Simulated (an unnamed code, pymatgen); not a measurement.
## Ga₂HgSe₂O₂, a series: Ga on site 3 exchanged with Hg on site 1

Space group C2 (no. 5), a = 7.5133 Å, b = 9.3332 Å, c = 5.2374 Å, β = 129.37°.

| site | atom | x | y | z |
| --- | --- | --- | --- | --- |
| 2a | Hg | 1/2 | 0.5058 | 0 |
| 4c | Se | 0.7124 | 0.8651 | 0.4584 |
| 2a | Ga | 0 | 0.5330 | 0 |
| 2b | Ga | 0 | 0.7301 | 1/2 |
| 4c | O | 0.1563 | 0.6290 | 0.8910 |

A made-up structure: cell and coordinates come from a r2SCAN relaxation of a made-up starting structure.

The pattern is calculated, not measured: kinematic powder X-ray diffraction, neutral independent atoms without anomalous dispersion, Lorentz-polarisation factor of an unpolarised beam without monochromator (pymatgen; isotropic B of 1.1 Å² (Hg), 1.43 Å² (Se), 1.04 Å² (Ga) and 1.89 Å² (O)).

Radiation: Cu Kα (mean) X-rays, λ = 1.54184 Å; lines of intensity 0.1 or more. Sites are counted in the order of the table. The series: Ga on site 3 exchanged with Hg on site 1. At x = 0.15 the mixed sites hold 0.85 Hg, 0.15 Ga (multiplicity 2); 0.85 Ga, 0.15 Hg (multiplicity 2), and the other members scale with x.

The cell is held, so positions stay and only intensities move (strongest line of each pattern = 100).

```
2θ (°)     hkl  x = 0   0.02   0.05   0.15
 17.99     110   20.6   19.3   17.6   13.4
 19.02     020   28.6   28.4   28.2   27.3
 19.48  1 1 -1   37.6   35.3   32.1   22.6
 21.95     001    3.0    3.0    3.0    3.0
 23.82  2 0 -1   52.7   52.6   52.5   52.2
 29.20     021  100.0  100.0  100.0  100.0
 30.66  2 2 -1   66.4   66.1   65.7   64.3
 30.79     200    9.6    9.6    9.6    9.5
 32.65     130   20.8   19.8   18.5   14.3
 33.53  1 3 -1    8.2    7.8    7.5    6.4
 34.36  2 0 -2    4.8    4.8    4.8    4.7
 35.46     111    9.6    9.0    8.2    5.8
 36.44     220   26.1   26.2   26.2   26.4
 37.88  1 1 -2   10.5   10.0    9.4    7.5
 37.90  3 1 -1    8.9    8.5    8.0    6.5
 38.59     040    3.3    3.3    3.3    3.3
 39.56  2 2 -2   20.7   20.7   20.7   20.9
```

Among lines that reach an intensity of 2 and stay in both lists, at x = 0.15 1 1 -1 falls most (37.6 to 22.6). Each list is scaled to its own strongest line, so a change of that line moves all others; ratios of lines are what counts.

The contrast between Ga and Hg is 49 electrons for X-rays and 5.40 fm for neutrons (7.288 and 12.692 fm).

**Question.** A further sample has I(220) = 26.33 and I(1 1 -1) = 27.05. What is x?

The ratio I(220)/I(1 1 -1) runs 0.694 at 0, 0.741 at 0.02, 0.818 at 0.05, 1.172 at 0.15. The sample's 0.973 interpolates to 0.098 on a logarithmic scale of the ratio; the value used was 0.1.

The same ends with neutrons of λ = 1.622 Å (isotropic B of 0.96 Å² (Hg), 1.48 Å² (Se), 1.44 Å² (Ga) and 2.25 Å² (O)), 2θ from 1° to 35°, the lines of either list (24 at most); a dash means under 0.1:

```
2θ (°)     hkl  x = 0   0.15
 18.93     110   19.4   21.8
 20.02     020    7.9    7.8
 20.51  1 1 -1   15.9   12.2
 23.11     001    2.4    2.4
 25.08  2 0 -1   17.2   17.1
 30.75     021  100.0  100.0
 32.30  2 2 -1   72.7   71.2
 32.43     200    2.4    2.4
 34.40     130   16.7   13.7
```

Measured cost of this study's runs, whether or not they are used above (Ga2HgSe2O2), all on 4 threads of Arm Neoverse V1, shared host:

| program | run | level | atoms | k-mesh | cutoff | runs | wall time |
| --- | --- | --- | --- | --- | --- | --- | --- |
| pymatgen | X-ray powder pattern | – | – | – | – | 5 | 1.5 s each |
| pymatgen | neutron powder pattern | – | – | – | – | 2 | 1.4 to 1.5 s each |
| unnamed code | cell relaxation | r2SCAN | 7 | 6×6×7 | 500 eV | 1 | 5.9 min |

[Logs are printed without paths, hosts, clocks, repeated set-up lines and the standing remarks that a program may print on its own settings, such as how far it seeks lower states.]

[A formula made up here can match a known compound.]
